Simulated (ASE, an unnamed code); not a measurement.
# Hcp Mg, size series (150 atoms): support functions against a reference, part 2 of 2

Aim: test how closely localised support functions follow the reference on hcp Mg, size series (150 atoms), and at what cost. A setting counts as converged where the r.m.s. difference of forces stays under 1 % of the r.m.s. force.

unnamed code; Kohn-Sham DFT, PBE, PAW (set soft_2), plane waves.

The cell: 150 Mg. Only the Γ point is sampled, in a cell whose shortest periodic width is 14 Å.

So far: The starting structure; Plane-wave single point; Local order.

## (3) Local order (continued)

Local excerpt of 13 atoms (numbers count through the whole input) about Mg105, picked at random; x, y, z are measured from there.

```
 atom      x      y      z  distance (Å)  bonds      Fx      Fy  Fz (eV/Å)
Mg105   0.00   0.00   0.00          0.00     12   0.141  -0.101      0.034
 Mg75  -3.13   0.00   0.04          3.13     12  -0.121  -0.074     -0.080
Mg106   0.00   1.76   2.60          3.14     12   0.122   0.213      0.066
 Mg68  -1.55  -0.95  -2.57          3.15     12  -0.017  -0.019     -0.081
Mg104   0.00   1.80  -2.60          3.16     12   0.112   0.070     -0.048
Mg141   1.62   2.74  -0.02          3.19     12   0.037  -0.035      0.035
 Mg69  -1.60  -2.77   0.02          3.20     12   0.088  -0.069      0.047
Mg111  -1.58   2.79   0.04          3.20     12   0.033  -0.049     -0.010
 Mg99   1.67  -2.78   0.03          3.24     12  -0.079  -0.044      0.035
 Mg98   1.71  -0.98  -2.58          3.25     12  -0.247   0.037     -0.010
 Mg70  -1.56  -0.97   2.68          3.25     12  -0.007  -0.093     -0.160
Mg100   1.63  -0.94   2.66          3.25     12   0.104   0.000     -0.188
Mg135   3.28   0.00  -0.04          3.28     12  -0.092  -0.033      0.215
```

The column of bonds counts only the pairs Mg-Mg within 3.68 Å; other neighbours, such as metal atoms beside each other in a compound, aren't counted, and periodic images can show an atom twice.

## (4) Support functions medium

The cell is solved in localised support functions.

This step: Kohn-Sham DFT, PBE, PAW (set soft_2), localised support functions (medium) (unnamed code).

The input, input.yaml:

```yaml
crystal:
  lattice:
    - [16.045, 0.0, 0.0]
    - [-8.0225, 13.89538, 0.0]
    - [0.0, 0.0, 15.633]
  atoms:
    [... the 150 atom lines of step 2 ...]
kpoints:
  mp_grid: { grid: [1, 1, 1] }
hamiltonian:
  xc: pbe
scf:
  occupations: { method: fermi_dirac, width: 0.1 }
  eigensolver: { kind: { support_functions: { accuracy: medium } } }
  max_iter: 150
output:
  forces: true
  eigenvalues: true
```

The run is started by

```bash
$ dft run input.yaml --threads 8 --pin off --max-ram 15872MiB --backend cpu --events-out ev --progress --plain --runs-dir out
```

Numbers of over 12 decimals in the logs are rounded to 6 here.

The log of the run:

```text
Warning: scf.eigensolver.kind.support_functions: disabling space-group detection — the functions' gradient is summed over unrotated k-points, so no spatial operation reduces the k-mesh or symmetrises the density; time reversal is kept, so that k and −k are solved as one point where they differ and the mesh holds both, and exact exchange and, on two spinor components, a DFT+U term hold to it where the run has them: [...]
settings of this run that can trade accuracy for cost: scf.eigensolver.kind.support_functions [...]
[...]
Crystal: 150 atoms, lattice volume = 3485.399 Å³
Basis set: ecut = 420 eV, 68201 PW (Γ), exchange–correlation on 216×216×216 points (8 copies of the dense FFT grid, shifted against one another)
Bands: 900, of which v1, the nominal top of the filled ones, is band 750 counted from 1 (749 counted from 0)
Symmetry: 1 space group operations
k-points: 1
[...]
SCF iter   1: F=—  HF=-288426.132256 eV  |F-HF|=—  |Δ(HF+E_count)|=         —  Δρ=6.63e-3  dr2=2.04e0  ethr=1.00e-1
[...]
SCF iter  11: F=-288575.115007 eV  HF=-288575.115007 eV  |F-HF|=3.39e-7  |Δ(HF+E_count)|=   4.34e-7  Δρ=6.28e-6  dr2=1.63e-6  ethr=3.14e-10
SCF 1 converged in 11 iterations: F = -288575.181111 eV  dr2 = 1.63e-6
[...]
SCF converged after 11 iterations
Stability not checked: this state was not tested for a lower state beside it, because the mixer in use, unlike msr1, does not test its closes by its own steps (another_mixer; see scf.mixing.algorithm and scf.lower_state_search)
Free energy (F): -288575.181111 eV
[...]
Internal energy: -288574.454910 eV  (E = F + TS)
E sigma→0 (E₀):  -288574.818011 eV
Entropy (-TS):   -0.726200 eV (-4.841 meV/atom)
Fermi energy:    5.542364 eV
[...]
--- Forces (eV/Å), atoms counted from 1 ---
  atom   1  Mg    -0.07860523     0.11380776    -0.00260032
  atom   2  Mg     0.12006935     0.09418401     0.04265350
  atom   3  Mg     0.11051025    -0.07134731     0.06848970
  atom   4  Mg    -0.05757699     0.03268264    -0.05213691
  atom   5  Mg     0.13142448     0.08555375    -0.03157126
  atom   6  Mg    -0.04154389     0.05322015    -0.10123451
  atom   7  Mg    -0.19641278    -0.03463984     0.02784480
  atom   8  Mg     0.21799369     0.03883704    -0.07509596
  atom   9  Mg     0.04071680    -0.09762353     0.15017772
  atom  10  Mg    -0.03081708     0.00475890     0.01399469
  atom  11  Mg    -0.04701851     0.08002338     0.04888732
  atom  12  Mg    -0.03695061    -0.16461093    -0.03471600
  atom  13  Mg    -0.08786871    -0.04514632     0.15187966
  atom  14  Mg    -0.01890400    -0.03494729    -0.01051267
[...]
atom 149  Mg    -0.03222989    -0.25131637     0.08102019
  atom 150  Mg    -0.02049399    -0.18003276    -0.00246584
  max |Σ_I F_I| component: 1.51e-2 eV/Å
--- Band table (eV) ---
[...]
```

Wall time 3.1 min (8 threads of Arm Neoverse V1, shared host); peak memory 6 GiB; 24 min of CPU time.

The program notes that the band table was not solved further than the SCF left it and it switched symmetry off.

Keys that differ from the reference: support_functions.accuracy = "medium" and scf.max_iter = 150.

Forces differ from the reference by 0.22 meV/Å r.m.s., 0.24 % of their size, well within a tolerance of 1 %; the energy by -0.35 meV/atom. It took 3.1 min and 11 cycles; the reference's time can't be set against it, since the two runs asked for unlike analyses.

## (5) Cost against change

Differences are against the plane-wave reference (Kohn-Sham DFT, PBE, PAW (set soft_2), plane waves), whose r.m.s. force component is 0.0896 eV/Å. Energies are set beside the reference only for runs with its functional, potentials and electron count. Times are for 8 threads of Arm Neoverse V1, shared host. The reference's time includes the DOS, the stress and grids, which some other runs skip.

| run | Δ force, r.m.s. (meV/Å) | share of r.m.s. force (%) | Δ energy (meV/atom) | cycles | time | host memory (GiB) |
| --- | --- | --- | --- | --- | --- | --- |
| reference | - | - | - | 10 | 2 min | 6.4 |
| support functions medium | 0.216 | 0.241 | -0.353 | 11 | 3.1 min | 6.0 |

## (6) What came out

| Quantity | Value |
| --- | --- |
| free energy per atom | -1923.8342 eV/atom |
| density | 1.737 g/cm³ |
| pressure | -0.3267 GPa |
| r.m.s. force component | 0.08961 eV/Å |
| wall time of the 2 DFT runs | 5.1 min |

In words: Against plane waves at 420 eV, the forces differ by 0.22 meV/Å (0.24 %) with support functions medium. At 150 atoms the run with support functions medium takes roughly 1.5 times the time of plane waves (whose run also made extra analyses, so the like-for-like ratio is larger), in 11 SCF cycles against 10. Differences between support functions and plane waves include what basis error the plane-wave run still has.

Levels near the Fermi energy are neither full nor empty under the smearing, so no gap is quoted. With the cutoffs above, all Mg atoms have 12 bonded neighbours.

[Logs are printed without paths, hosts, clocks, repeated set-up lines and the standing remarks that a program may print on its own settings, such as how far it seeks lower states.]

[Hosts, paths, dates, database ids (printed as entryN), source tags and the programs' standing remarks are cut or masked in the printed files.]
